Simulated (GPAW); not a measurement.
PbO (honeycomb monolayer), treated twice.

The cell holds 2 atoms: 1 Pb and 1 O. Cell: a = 3.440 Å, b = 3.440 Å, c = 11.400 Å, α = 90.0°, β = 90.0°, γ = 120.0°. Vacuum lies along c.

```xyz
2
Lattice="3.4405 0.0000 0.0000 -1.7202 2.9795 0.0000 0.0000 0.0000 11.4000" Properties=species:S:1:pos:R:3
Pb    0.0000    1.9863    5.2048
O     1.7202    0.9932    6.1955
```

The structure was relaxed with LDA. The runs that relaxed it are not among those shown. Spin-orbit coupling is left out unless a run names it.

The first (GPAW, one-shot HSE06 on LDA, PAW, 9×9×1 mesh, static) moved the gap on the mesh from 2.03 eV to 2.98 eV.

Question: What gap does the second give (GPAW, G0W0 on LDA, extrapolated in the cutoff, PAW, 9×9×1 mesh, screening to 80 eV, full frequency, Hilbert transform)?

3.73 eV, that is +0.75 eV from the first. The hybrid holds a fixed share of exchange, while G0W0 computes the screening of this system.

These stock PAW sets were not made for GW.

In the G0W0, extrapolated in the cutoff run levels were corrected at 2 k points alone, so a gap called «on the mesh» is the least over those, and an edge elsewhere would be missed.

Measured cost of this study's runs, whether or not they are used above (GPAW, PbO, 2 atoms, cutoff 600 eV), all on 4 MPI ranks of Arm Neoverse V2, shared host:

| run | level | k-mesh | bands | screening cutoff | frequencies | wall time |
| --- | --- | --- | --- | --- | --- | --- |
| SCF | LDA | 12×12×1 | – | – | – | 6.8 s |
| states at fixed density | LDA | 9×9×1 | 199 | – | – | 87 s |
| hybrid levels | HSE06 on LDA | 9×9×1 | – | – | – | 3.9 s |
| G0W0 | LDA | 9×9×1 | – | 80 eV | full frequency | 4.4 min |

Each time is that of one step. Some steps read the files of earlier runs, which need not all be listed here.

[Paths, hosts, dates, memory and timing lines, banners, echoed tables and standing remarks are left out of the program output.]

[Logs are printed without paths, hosts, clocks, repeated set-up lines and the standing remarks that a program may print on its own settings, such as how far it seeks lower states.]

[Runs of the session that timed out or met a known fault of the program may be left out.]

[Hosts, paths, dates, database ids (printed as entryN), source tags and the programs' standing remarks are cut or masked in the printed files.]
